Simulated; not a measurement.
**Lattice dynamics of (CdS)2(MgS)2 [0001] superlattice, started as wurtzite**

Aim: the vibrations of (CdS)2(MgS)2 [0001] superlattice, started as wurtzite, their spectra, and whether the structure is stable.

Calculated with an electronic-structure code; DFT PBEsol, scalar-relativistic, plane waves, PAW.

This is a report of a sequence of runs, with most program output left out.

The structure was built from a prototype and need not be the compound's stable phase.

## Step 1: The structure

The structure is trigonal, space group P3m1 (No. 156). Conventional cell: a = 4.055 Å, b = 4.055 Å, c = 13.160 Å, α = 90.00°, β = 90.00°, γ = 120.00°. Cd has 4 S at 2.47 to 2.48 Å nearest. Nearest to Cd lie 4 S at 2.47 to 2.48 Å. Nearest to Mg lie 4 S at 2.47 to 2.48 Å. Nearest to S lie 4 Cd at 2.47 to 2.48 Å. Nearest to S lie 1 Cd at 2.47 Å and 3 Mg at 2.48 Å. Farther neighbours and most contacts between anions are not listed.

## Step 2: Coarse relaxation

The start is far from rest, so a relaxation with loose tolerances brings it close first.

The input, input.yaml:

```yaml
crystal:
  lattice:
    - [4.055, 0.0, 0.0]
    - [-2.0275, 3.51173, 0.0]
    - [0.0, 0.0, 13.16]
  atoms:
    - { symbol: Cd, position: [0.333333, 0.666667, 0.0] }
    - { symbol: Cd, position: [0.666667, 0.333333, 0.25] }
    - { symbol: Mg, position: [0.333333, 0.666667, 0.5] }
    - { symbol: Mg, position: [0.666667, 0.333333, 0.75] }
    - { symbol: S, position: [0.333333, 0.666667, 0.1875] }
    - { symbol: S, position: [0.666667, 0.333333, 0.4375] }
    - { symbol: S, position: [0.333333, 0.666667, 0.6875] }
    - { symbol: S, position: [0.666667, 0.333333, 0.9375] }
kpoints:
  mp_grid: { grid: [6, 6, 2] }
hamiltonian:
  xc: pbesol
scf:
  occupations: { method: gaussian, width: 0.1 }
output:
  forces: true
  stress: true
  eigenvalues: true
relax:
  adjacent_minimum: "off"
  f_tol: 0.05
  max_steps: 80
  cell: { stress_tol: 0.5 }
```

Command:

```console
$ dft run input.yaml --threads 8 --pin off --max-ram 14336MiB --backend cpu --events-out ev --progress --plain --runs-dir out
```

Wall time 4.4 s (8 threads of Intel Xeon Platinum 8488C (Sapphire Rapids), shared host); peak memory 0.8 GiB; 30 s of CPU time.

The steps of the relaxation:

| step | energy less that of the first step (eV) | largest force component (eV/Å) | pressure (GPa) | volume (Å³) |
| --- | --- | --- | --- | --- |
| 1 | 0.0000 | 0.6304 | 0.85 | 187.40 |
| 2 | -0.0640 | 0.0579 | -0.18 | 189.65 |
| 3 | -0.0652 | 0.0280 | -0.03 | 189.18 |
| 4* | -0.0653 | 0.0280 | -0.03 | 189.18 |

Relaxation steps marked * repeat the geometry before them on a plane-wave basis chosen anew for their cell, so energy and pressure can jump there.

Forces are held to the 6 operations that the run works with; a distortion that breaks them can't arise in this run.

| conventional cell, symmetrised | before | after | change |
| --- | --- | --- | --- |
| a (Å) | 4.055 | 4.074 | +0.5 % |
| b (Å) | 4.055 | 4.074 | +0.5 % |
| c (Å) | 13.160 | 13.159 | -0.0 % |
| volume (Å³/atom) | 23.42 | 23.65 | +1.0 % |

The atoms that moved most (Å, as changes of fractional coordinates times the final cell):

| atom | dx | dy | dz | length |
| --- | --- | --- | --- | --- |
| S6 | 0.000 | 0.000 | 0.118 | 0.118 |
| S8 | 0.000 | 0.000 | -0.097 | 0.097 |
| Mg4 | 0.000 | 0.000 | -0.080 | 0.080 |
| Cd2 | 0.000 | 0.000 | 0.063 | 0.063 |
| Cd1 | 0.000 | 0.000 | -0.046 | 0.046 |
| Mg3 | 0.000 | 0.000 | 0.027 | 0.027 |
| S5 | 0.000 | 0.000 | 0.009 | 0.009 |

Final coordinates:

```cif
data_structure
_symmetry_space_group_name_H-M 'P 1'
_symmetry_Int_Tables_number 1
_cell_length_a 4.0744
_cell_length_b 4.0744
_cell_length_c 13.1590
_cell_angle_alpha 90.000
_cell_angle_beta 90.000
_cell_angle_gamma 120.000
_cell_volume 189.18
loop_
_atom_site_label
_atom_site_type_symbol
_atom_site_fract_x
_atom_site_fract_y
_atom_site_fract_z
_atom_site_occupancy
Cd1 Cd 0.33333 0.66667 0.99654 1
Cd2 Cd 0.66667 0.33333 0.25480 1
Mg3 Mg 0.33333 0.66667 0.50204 1
Mg4 Mg 0.66667 0.33333 0.74391 1
S5 S 0.33333 0.66667 0.18821 1
S6 S 0.66667 0.33333 0.44649 1
S7 S 0.33333 0.66667 0.68788 1
S8 S 0.66667 0.33333 0.93013 1
```

Numbers from this step:

- pressure: -0.03307 GPa
- gap on the k-mesh: 1.764 eV
- volume per atom: 23.65 Å³
- direct gap on mesh: 1.764 eV

In this step the volume went from 23.42 to 23.65 Å³/atom.

## Step 3: Relaxation

The cell and atoms are relaxed, since residual forces and stress would shift the frequencies.

The input, input.yaml:

```yaml
crystal:
  lattice:
    - [4.0744199092, 0.0, 0.0]
    - [-2.0372099546, 3.5285511471, 0.0]
    - [0.0, 0.0, 13.1590272565]
  atoms:
    - { symbol: Cd, position: [0.3333333333, 0.6666666667, -0.0034595035] }
    - { symbol: Cd, position: [0.6666666667, 0.3333333333, 0.2548015587] }
    - { symbol: Mg, position: [0.3333333333, 0.6666666667, 0.5020381085] }
    - { symbol: Mg, position: [0.6666666667, 0.3333333333, 0.7439116308] }
    - { symbol: S, position: [0.3333333333, 0.6666666667, 0.1882109631] }
    - { symbol: S, position: [0.6666666667, 0.3333333333, 0.4464892703] }
    - { symbol: S, position: [0.3333333333, 0.6666666667, 0.6878799111] }
    - { symbol: S, position: [0.6666666667, 0.3333333333, 0.930128061] }
kpoints:
  mp_grid: { grid: [6, 6, 2] }
hamiltonian:
  xc: pbesol
scf:
  occupations: { method: gaussian, width: 0.02 }
output:
  forces: true
  stress: true
  eigenvalues: true
relax:
  adjacent_minimum: "off"
  f_tol: 0.005
  max_steps: 80
  cell: { stress_tol: 0.05 }
```

Wall time 4.3 s (8 threads); peak memory 0.81 GiB.

Relaxation path:

| step | energy less that of the first step (eV) | largest force component (eV/Å) | pressure (GPa) | volume (Å³) |
| --- | --- | --- | --- | --- |
| 1 | 0.0000 | 0.0280 | -0.03 | 189.18 |
| 2 | -0.0003 | 0.0149 | 0.00 | 189.09 |
| 3 | -0.0003 | 0.0039 | -0.01 | 189.10 |
| 4* | -0.0003 | 0.0040 | -0.01 | 189.10 |

Relaxation steps marked * repeat the geometry before them on a plane-wave basis chosen anew for their cell, so energy and pressure can jump there.

The run keeps the 6 symmetry operations that it works with, so distortions that break them were not tested.

| conventional cell, symmetrised | before | after | change |
| --- | --- | --- | --- |
| a (Å) | 4.074 | 4.078 | +0.1 % |
| b (Å) | 4.074 | 4.078 | +0.1 % |
| c (Å) | 13.159 | 13.133 | -0.2 % |
| volume (Å³/atom) | 23.65 | 23.64 | -0.0 % |

This step gave:

```
pressure           : -0.01185 GPa
gap on the k-mesh  : 1.770 eV
volume per atom    : 23.64 Å³
direct gap on mesh : 1.770 eV
```

In this step the volume went from 23.65 to 23.64 Å³/atom.

## Step 4: Relaxing to small forces for the phonons

Phonons need a cell at rest on their own settings, so the relaxation is repeated with tight tolerances on forces and stress on the k mesh and occupations of the first response run.

The input, input.yaml:

```yaml
crystal:
  lattice:
    - [4.0775148197, 0.0, 0.0]
    - [-2.0387574099, 3.5312314182, 0.0]
    - [0.0, 0.0, 13.1331590577]
  atoms:
    - { symbol: Cd, position: [0.3333333333, 0.6666666667, -0.0038773548] }
    - { symbol: Cd, position: [0.6666666667, 0.3333333333, 0.2545509044] }
    - { symbol: Mg, position: [0.3333333333, 0.6666666667, 0.5018200319] }
    - { symbol: Mg, position: [0.6666666667, 0.3333333333, 0.743451446] }
    - { symbol: S, position: [0.3333333333, 0.6666666667, 0.188545692] }
    - { symbol: S, position: [0.6666666667, 0.3333333333, 0.4469748549] }
    - { symbol: S, position: [0.3333333333, 0.6666666667, 0.6882115082] }
    - { symbol: S, position: [0.6666666667, 0.3333333333, 0.9303229174] }
kpoints:
  mp_grid: { grid: [6, 6, 2] }
hamiltonian:
  xc: pbesol
scf:
  occupations: { method: fixed }
output:
  forces: true
  stress: true
  eigenvalues: true
relax:
  adjacent_minimum: "off"
  f_tol: 0.001
  max_steps: 60
  cell: { stress_tol: 0.01 }
```

It took 4.4 s on 8 threads; peak memory 0.81 GiB; 30 s of CPU time.

Little changed from the start: no atom moved by 0.005 Å and no cell edge by 0.1 %.

This step gave:

```yaml
pressure: 1.07e-4 GPa
gap_on_the_k_mesh: 1.771 eV
volume_per_atom: 23.63 Å³
direct_gap_on_mesh: 1.771 eV
```

The largest force component left is 0.36 meV/Å and the pressure is 0.000 GPa, within the tolerances set. The cell now holds 23.63 Å³/atom.

## Step 5: Modes at Γ

The zone centre is the only wavevector solved here; it holds the modes that light can see, as far as symmetry allows. The response to a homogeneous field gives the Born charges and the dielectric tensor, and its change with displacement the Raman tensors.

The input, input.yaml:

```yaml
crystal:
  lattice:
    - [4.0771387864, 0.0, 0.0]
    - [-2.0385693932, 3.5309057638, 0.0]
    - [0.0, 0.0, 13.1335113632]
  atoms:
    - { symbol: Cd, position: [0.3333333333, 0.6666666667, -0.0038545991] }
    - { symbol: Cd, position: [0.6666666667, 0.3333333333, 0.2544814727] }
    - { symbol: Mg, position: [0.3333333333, 0.6666666667, 0.5018191594] }
    - { symbol: Mg, position: [0.6666666667, 0.3333333333, 0.7435308425] }
    - { symbol: S, position: [0.3333333333, 0.6666666667, 0.1885299746] }
    - { symbol: S, position: [0.6666666667, 0.3333333333, 0.4469010346] }
    - { symbol: S, position: [0.3333333333, 0.6666666667, 0.6881976164] }
    - { symbol: S, position: [0.6666666667, 0.3333333333, 0.9303944989] }
kpoints:
  mp_grid: { grid: [6, 6, 2] }
hamiltonian:
  xc: pbesol
scf:
  occupations: { method: fixed }
output:
  eigenvalues: true
phonons:
  method: dfpt
  dielectric: true
  rigid_motions: translations
  raman: true
```

The job ended after 8.8 min (8 threads; peak memory 3.8 GiB; 60 min of CPU time).

This step gave:

* sum-rule residual before enforcement: 1.29e-4 eV/Å²
* miss of the charge sum rule: 0.02670 e
* estimated error of the dielectric tensor: 0.02452
* estimated error of the Born charges: 0.03519 e
* point group: 3m
* highest optical mode at the zone centre (no LO-TO term): 359.7 cm⁻¹
* lowest optical zone-centre mode: 37.49 cm⁻¹
* mean high-frequency dielectric constant: 5.074
* largest Born charge (third of the trace): -2.069 e
* mean static dielectric constant: 8.037
* top of the zone-centre spectrum with the field: 395.2 cm⁻¹

Without the LO-TO term. Patterns of degenerate modes are one choice out of their space. Modes at Γ, with each element's share of the kinetic energy:

| mode | frequency (cm⁻¹) | symmetry | Cd % | Mg % | S % |
| --- | --- | --- | --- | --- | --- |
| 1 | 0.0 | acoustic | 56 | 12 | 32 |
| 2 | 0.0 | acoustic | 56 | 12 | 32 |
| 3 | 0.0 | acoustic | 56 | 12 | 32 |
| 4 | 37.5 | E | 79 | 1 | 19 |
| 5 | 37.5 | E | 79 | 1 | 19 |
| 6 | 48.2 | E | 24 | 31 | 45 |
| 7 | 48.2 | E | 24 | 31 | 45 |
| 8 | 74.6 | E | 2 | 43 | 55 |
| 9 | 74.6 | E | 2 | 43 | 55 |
| 10 | 108.2 | A1 | 82 | 3 | 15 |
| 11 | 130.5 | A1 | 28 | 29 | 43 |
| 12 | 210.6 | A1 | 13 | 40 | 47 |
| 13 | 245.0 | E | 21 | 0 | 79 |
| 14 | 245.0 | E | 21 | 0 | 79 |
| 15 | 251.6 | E | 18 | 0 | 82 |
| 16 | 251.6 | E | 18 | 0 | 82 |
| 17 | 256.9 | A1 | 14 | 9 | 77 |
| 18 | 291.6 | A1 | 4 | 0 | 96 |
| 19 | 322.6 | E | 0 | 56 | 44 |
| 20 | 322.6 | E | 0 | 56 | 44 |
| 21 | 327.1 | E | 0 | 56 | 44 |
| 22 | 327.1 | E | 0 | 56 | 44 |
| 23 | 352.7 | A1 | 2 | 50 | 49 |
| 24 | 359.7 | A1 | 1 | 57 | 42 |

Displacements in mode 4 (37.5 cm⁻¹), the largest set to 1:
```
Cd1 -0.01 -0.91  0.00
Cd2  0.01  1.00  0.00
Mg3  0.00  0.10  0.00
Mg4  0.00 -0.34  0.00
S5   0.01  0.89  0.00
S6   0.00  0.12  0.00
S7   0.00 -0.33  0.00
S8  -0.01 -0.81  0.00
```

Displacements in mode 13 (245.0 cm⁻¹), the largest set to 1:
```
Cd1 -0.02 -0.27  0.00
Cd2 -0.02 -0.27  0.00
Mg3  0.00 -0.04  0.00
Mg4  0.00  0.00  0.00
S5   0.07  0.98  0.00
S6   0.00  0.00  0.00
S7   0.00 -0.05  0.00
S8   0.07  1.00  0.00
```

Optical modes at the zone centre, without and with the macroscopic field of the longitudinal modes; each column is sorted by frequency, so a row need not hold one and the same mode. Modes with and without the field, by row:

| rank among optical modes | no field (cm⁻¹) | q along (1, 0, 0) (cm⁻¹) | q along (0, 0, 1) (cm⁻¹) |
| --- | --- | --- | --- |
| 1 | 37.5 | 37.5 | 37.5 |
| 2 | 37.5 | 37.5 | 37.5 |
| 3 | 48.2 | 48.2 | 48.2 |
| 4 | 48.2 | 48.4 | 48.2 |
| 5 | 74.6 | 74.6 | 74.6 |
| 6 | 74.6 | 74.6 | 74.6 |
| 7 | 108.2 | 108.2 | 108.5 |
| 8 | 130.5 | 130.5 | 131.5 |
| 9 | 210.6 | 210.6 | 210.9 |
| 10 | 245 | 245 | 245 |
| 11 | 245 | 251.6 | 245 |
| 12 | 251.6 | 251.6 | 251.6 |
| 13 | 251.6 | 256.9 | 251.6 |
| 14 | 256.9 | 264.9 | 288.4 |
| 15 | 291.6 | 291.6 | 295.2 |
| 16 | 322.6 | 322.6 | 322.6 |
| 17 | 322.6 | 323.4 | 322.6 |
| 18 | 327.1 | 327.1 | 327.1 |
| 19 | 327.1 | 352.7 | 327.1 |
| 20 | 352.7 | 359.7 | 359.7 |
| 21 | 359.7 | 374.2 | 395.2 |

Born charge (rows field, columns displacement) (e), principal values of the symmetric part by kind of site:

| atom | atoms with these values | low | middle | high | mean |
| --- | --- | --- | --- | --- | --- |
| Cd1 | 1 | 1.97 | 2.07 | 2.07 | 2.04 |
| Cd2 | 1 | 1.80 | 2.10 | 2.10 | 2.00 |
| Mg3 | 1 | 1.89 | 1.89 | 2.07 | 1.95 |
| Mg4 | 1 | 1.85 | 1.85 | 2.38 | 2.02 |
| S5 | 1 | -2.05 | -2.05 | -1.84 | -1.98 |
| S6 | 1 | -2.10 | -1.86 | -1.86 | -1.94 |
| S7 | 1 | -2.26 | -1.90 | -1.90 | -2.02 |
| S8 | 1 | -2.09 | -2.09 | -2.02 | -2.07 |

In full for S6:

```
-1.86  0.00  0.00
 0.00 -1.86  0.00
 0.00  0.00 -2.10
```

High-frequency dielectric tensor:

```
5.08 0.00 0.00
0.00 5.08 0.00
0.00 0.00 5.06
```

Static dielectric tensor (ions relaxed, fixed cell):

```
7.86 0.00 0.00
0.00 7.86 0.00
0.00 0.00 8.38
```

Transverse modes. Lines of the infrared spectrum (strongest = 100):

| position (cm⁻¹) | label | relative intensity |
| --- | --- | --- |
| 38 | E | 0.0 |
| 48 | E | 0.1 |
| 75 | E | 0.0 |
| 108 | A1 | 0.2 |
| 130 | A1 | 1.1 |
| 211 | A1 | 0.7 |
| 245 | E | 82 |
| 252 | E | 0.1 |
| 257 | A1 | 68 |
| 292 | A1 | 0.9 |
| 323 | E | 24 |
| 327 | E | 100 |
| 353 | A1 | 50 |
| 360 | A1 | 0.0 |

Activity x (w_L - w)^4 (n + 1)/w, 532 nm, 300 K; the tensors are static ones, while 532 nm light lies above the computed direct gap, where resonance would change the heights; modes without the macroscopic field alone. Raman lines, with heights relative to the strongest:

| position (cm⁻¹) | label | relative intensity |
| --- | --- | --- |
| 38 | E | 58 |
| 48 | E | 100 |
| 75 | E | 10 |
| 108 | A1 | 46 |
| 130 | A1 | 0.0 |
| 211 | A1 | 30 |
| 245 | E | 3.9 |
| 252 | E | 24 |
| 257 | A1 | 3.4 |
| 292 | A1 | 5.7 |
| 323 | E | 10 |
| 327 | E | 3.8 |
| 353 | A1 | 16 |
| 360 | A1 | 12 |

Static second-order susceptibility (pm/V), twice the coefficient d of second-harmonic generation. Second order susceptibility, by row:

| field along | xx | yy | zz | yz | xz | xy |
| --- | --- | --- | --- | --- | --- | --- |
| x | 0 | 0 | 0 | 0 | -6.07 | -2.01 |
| y | -2.01 | 2.01 | 0 | -6.07 | 0 | 0 |
| z | -6.07 | -6.07 | 10.36 | 0 | 0 | 0 |

Before it was imposed, the acoustic sum rule was missed by 1.3e-4 eV/Å² and the charge sum rule by 0.027 e. Small misses are needed for a sound result but don't prove that mesh and cutoff are converged. The lowest optical mode is real, 37.5 cm⁻¹.

The log warns of the k mesh: “the force constants stand on the 6×6×2 k-mesh, whose period is 11.03 times the interband length at k = (0.0000, 0.0000, 0.0000), direct gap 1.771 eV, under 14: take them and everything formed from them as unconverged”.

## Step 6: Isotope substitution, element Cd, natural mass 112.414 amu

An isotope changes the mass and not the force constants, so no new electronic calculation is needed; the shifts show which modes move this element.

The same force constants with the mass of Cd changed from 112.414 to 115.905 u (phonopy, no LO-TO term). Both lists are sorted by frequency; levels can cross, so a row need not hold one and the same mode. Modes under 3 cm⁻¹ are left out. Isotope shifts, by row:

| q | rank | natural mass (cm⁻¹) | changed mass (cm⁻¹) |
| --- | --- | --- | --- |
| 0 0 0 | 4 | 37.49 | 37.03 |
| 0 0 0 | 5 | 37.49 | 37.03 |
| 0 0 0 | 6 | 48.22 | 48.04 |
| 0 0 0 | 7 | 48.22 | 48.04 |
| 0 0 0 | 8 | 74.59 | 74.57 |
| 0 0 0 | 9 | 74.59 | 74.57 |
| 0 0 0 | 10 | 108.2 | 106.9 |
| 0 0 0 | 11 | 130.5 | 129.9 |
| 0 0 0 | 12 | 210.6 | 210.2 |
| 0 0 0 | 13 | 245 | 244.2 |
| 0 0 0 | 14 | 245 | 244.2 |
| 0 0 0 | 15 | 251.6 | 250.9 |
| 0 0 0 | 16 | 251.6 | 250.9 |
| 0 0 0 | 17 | 256.9 | 256.4 |
| 0 0 0 | 18 | 291.6 | 291.4 |
| 0 0 0 | 19 | 322.6 | 322.6 |
| 0 0 0 | 20 | 322.6 | 322.6 |
| 0 0 0 | 21 | 327.1 | 327.1 |
| 0 0 0 | 22 | 327.1 | 327.1 |
| 0 0 0 | 23 | 352.7 | 352.6 |
| 0 0 0 | 24 | 359.7 | 359.7 |

A mode of this element alone would shift by -1.52 %. The highest zone-centre frequency without the field goes from 359.7 to 359.7 cm⁻¹ (-0.0 %). The product of the frequency ratios over all optical modes at Γ is 0.936; the product rule, (m/m′)^(3k/2) (M′/M)^(3/2) with k = 2 such atoms and M the mass of the cell, gives 0.936.

## Step 7: Another isotope, element Mg, natural mass 24.305 amu

The same for Mg, from 24.30 to 25.98 u.

The same force constants with the mass of Mg changed from 24.305 to 25.983 u (phonopy, no LO-TO term). Both lists are sorted by frequency; levels can cross, so a row need not hold one and the same mode. Modes under 3 cm⁻¹ are left out. Isotope shifts, by row:

| q | rank | natural mass (cm⁻¹) | changed mass (cm⁻¹) |
| --- | --- | --- | --- |
| 0 0 0 | 4 | 37.49 | 37.47 |
| 0 0 0 | 5 | 37.49 | 37.47 |
| 0 0 0 | 6 | 48.22 | 47.71 |
| 0 0 0 | 7 | 48.22 | 47.71 |
| 0 0 0 | 8 | 74.59 | 73.51 |
| 0 0 0 | 9 | 74.59 | 73.51 |
| 0 0 0 | 10 | 108.2 | 108.1 |
| 0 0 0 | 11 | 130.5 | 129.2 |
| 0 0 0 | 12 | 210.6 | 207.8 |
| 0 0 0 | 13 | 245 | 245 |
| 0 0 0 | 14 | 245 | 245 |
| 0 0 0 | 15 | 251.6 | 251.6 |
| 0 0 0 | 16 | 251.6 | 251.6 |
| 0 0 0 | 17 | 256.9 | 256.1 |
| 0 0 0 | 18 | 291.6 | 291.5 |
| 0 0 0 | 19 | 322.6 | 316.7 |
| 0 0 0 | 20 | 322.6 | 316.7 |
| 0 0 0 | 21 | 327.1 | 321.1 |
| 0 0 0 | 22 | 327.1 | 321.1 |
| 0 0 0 | 23 | 352.7 | 347.1 |
| 0 0 0 | 24 | 359.7 | 353.1 |

A mode of this element alone would shift by -3.28 %. The highest zone-centre frequency without the field goes from 359.7 to 353.1 cm⁻¹ (-1.8 %). The product of the frequency ratios over all optical modes at Γ is 0.829; the product rule, (m/m′)^(3k/2) (M′/M)^(3/2) with k = 2 such atoms and M the mass of the cell, gives 0.829.

## Step 8: Isotope substitution, element S, natural mass 32.06 amu

The same for S, from 32.06 to 33.97 u.

The same force constants with the mass of S changed from 32.060 to 33.968 u (phonopy, no LO-TO term). Both lists are sorted by frequency; levels can cross, so a row need not hold one and the same mode. Modes under 3 cm⁻¹ are left out. Isotope shifts, by row:

| q | rank | natural mass (cm⁻¹) | changed mass (cm⁻¹) |
| --- | --- | --- | --- |
| 0 0 0 | 4 | 37.49 | 37.27 |
| 0 0 0 | 5 | 37.49 | 37.27 |
| 0 0 0 | 6 | 48.22 | 47.58 |
| 0 0 0 | 7 | 48.22 | 47.58 |
| 0 0 0 | 8 | 74.59 | 73.41 |
| 0 0 0 | 9 | 74.59 | 73.41 |
| 0 0 0 | 10 | 108.2 | 107.7 |
| 0 0 0 | 11 | 130.5 | 128.8 |
| 0 0 0 | 12 | 210.6 | 207.7 |
| 0 0 0 | 13 | 245 | 239.4 |
| 0 0 0 | 14 | 245 | 239.4 |
| 0 0 0 | 15 | 251.6 | 245.7 |
| 0 0 0 | 16 | 251.6 | 245.7 |
| 0 0 0 | 17 | 256.9 | 251.3 |
| 0 0 0 | 18 | 291.6 | 283.6 |
| 0 0 0 | 19 | 322.6 | 318.6 |
| 0 0 0 | 20 | 322.6 | 318.6 |
| 0 0 0 | 21 | 327.1 | 323.1 |
| 0 0 0 | 22 | 327.1 | 323.1 |
| 0 0 0 | 23 | 352.7 | 347.9 |
| 0 0 0 | 24 | 359.7 | 355.5 |

A mode of this element alone would shift by -2.85 %. The highest zone-centre frequency without the field goes from 359.7 to 355.5 cm⁻¹ (-1.2 %). The product of the frequency ratios over all optical modes at Γ is 0.727; the product rule, (m/m′)^(3k/2) (M′/M)^(3/2) with k = 4 such atoms and M the mass of the cell, gives 0.727.

## Step 9: Results

- space group after relaxation (within 0.01 Å): P3m1
- volume per atom: 23.6 Å³
- gap on the k-mesh: 1.77 eV
- highest optical mode at the zone centre (no LO-TO term): 360 cm⁻¹
- top of the zone-centre spectrum with the field: 395 cm⁻¹
- lowest optical zone-centre mode: 37.5 cm⁻¹
- mean high-frequency dielectric constant: 5.07
- mean static dielectric constant: 8.04
- largest Born charge (third of the trace): -2.07 e
- imaginary modes at Γ (the only wavevector solved): none

What this shows: The structure is stable against zone-centre distortions, since no mode there is imaginary; runs at other wavevectors are not part of this account. Without the field, the optical modes at Γ span 37 to 360 cm⁻¹. The dispersion is not part of this account. With the macroscopic field of the longitudinal modes the top of the zone-centre spectrum lies at 395 cm⁻¹, against 360 cm⁻¹ without it. Lattice motion raises the mean dielectric constant from 5.074 to 8.037. The strongest infrared line is at 327 cm⁻¹. Averaged over orientations, the strongest Raman line at 532 nm and 300 K is at 48 cm⁻¹, among the modes without the field; their longitudinal partners can be Raman active too. The tensors are the static, non-resonant ones, while 532 nm light (2.33 eV) lies above the computed gap. With the field response the log warns that the k mesh is coarse for the force constants too, so the frequencies may not be converged. The starting cell was built on a prototype and not taken from a measurement, so the phase need not exist. These are harmonic frequencies at zero temperature: anharmonic shifts, linewidths and thermal expansion are left out.

[Logs are printed without paths, hosts, clocks, repeated set-up lines and the standing remarks that a program may print on its own settings, such as how far it seeks lower states.]

[Hosts, paths, dates, database ids (printed as entryN), source tags and the programs' standing remarks are cut or masked in the printed files.]
